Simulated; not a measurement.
Computed results, one entry a study.

### A hypothetical structure for Ca4Mg2SnW

Symmetry: Amm2, No. 38, orthorhombic system. Conventional cell: a = 5.212 Å, b = 7.071 Å, c = 11.669 Å, α = 90.00°, β = 90.00°, γ = 90.00°. Nearest to W lie 2 Mg at 3.08 Å and 6 Ca at 3.20 to 3.25 Å and 2 Sn at 3.54 Å. Sn has 2 Mg at 3.24 Å and 8 Ca at 3.28 to 3.47 Å and 2 W at 3.54 Å nearest. Nearest to Ca lie 3 Mg at 3.09 to 3.56 Å and 2 W at 3.25 Å and 2 Sn at 3.28 Å and 3 Ca at 3.41 to 3.42 Å. Nearest to Ca lie 2 W at 3.20 to 3.63 Å and 4 Mg at 3.29 to 3.31 Å and 2 Sn at 3.35 to 3.47 Å and 4 Ca at 3.42 to 3.57 Å. Nearest to Mg lie 2 W at 3.08 Å and 6 Ca at 3.09 to 3.31 Å and 2 Mg at 3.54 Å. Nearest to Mg lie 2 Sn at 3.24 Å and 8 Ca at 3.27 to 3.56 Å and 2 Mg at 3.54 Å. Farther neighbours are not listed.

```xyz
8
Lattice="5.2122 0.0000 0.0000 0.0000 3.5356 5.8344 0.0000 -3.5356 5.8344" Properties=species:S:1:pos:R:3 pbc="T T T"
W     2.6061    0.0000    7.9163
Sn    2.6061    0.0000    1.9251
Ca    0.0000   -1.7038    6.9694
Ca    0.0000    1.7038    6.9694
Ca    2.6061   -1.7863    4.7613
Ca    2.6061    1.7863    4.7613
Mg    0.0000    0.0000    9.5492
Mg    0.0000    0.0000    3.8445
```

```yaml
method: DFT, PBE, plane-wave PAW, files of the set soft_1, scalar-relativistic, no spin, cell and ions relaxed at zero pressure; PAW set soft_1 (and 1 further level or step)
program: unnamed code
settings_of_one_run: cutoff 420 eV, 5×5×5 k-mesh, Fermi-Dirac occupations, smearing width 0.05 eV, PAW set soft 1
cost: 2 runs, 84 s in all on 4 threads of Arm Neoverse V2, shared host (the runs of this entry)
notes: Bands cross the Fermi level, so it is a metal or semimetal at this level. Spin-orbit coupling is left out, which can matter for elements this heavy. The runs have no spin, and magnetism wasn’t tested.
space_group_relaxed: Amm2
conventional_cell: a = 5.212, b = 7.071, c = 11.669 Å; α = 90.0°, β = 90.0°, γ = 90.0°
volume_per_atom: 26.88 Å³ (guess 29.85)
```

Ca4Mg2SnW relaxes to Amm2 with a = 5.212, b = 7.071 and c = 11.669 Å. The guessed volume was 11 % too large.

[Logs are printed without paths, hosts, clocks, repeated set-up lines and the standing remarks that a program may print on its own settings, such as how far it seeks lower states.]

[Hosts, paths, dates, database ids (printed as entryN), source tags and the programs' standing remarks are cut or masked in the printed files.]
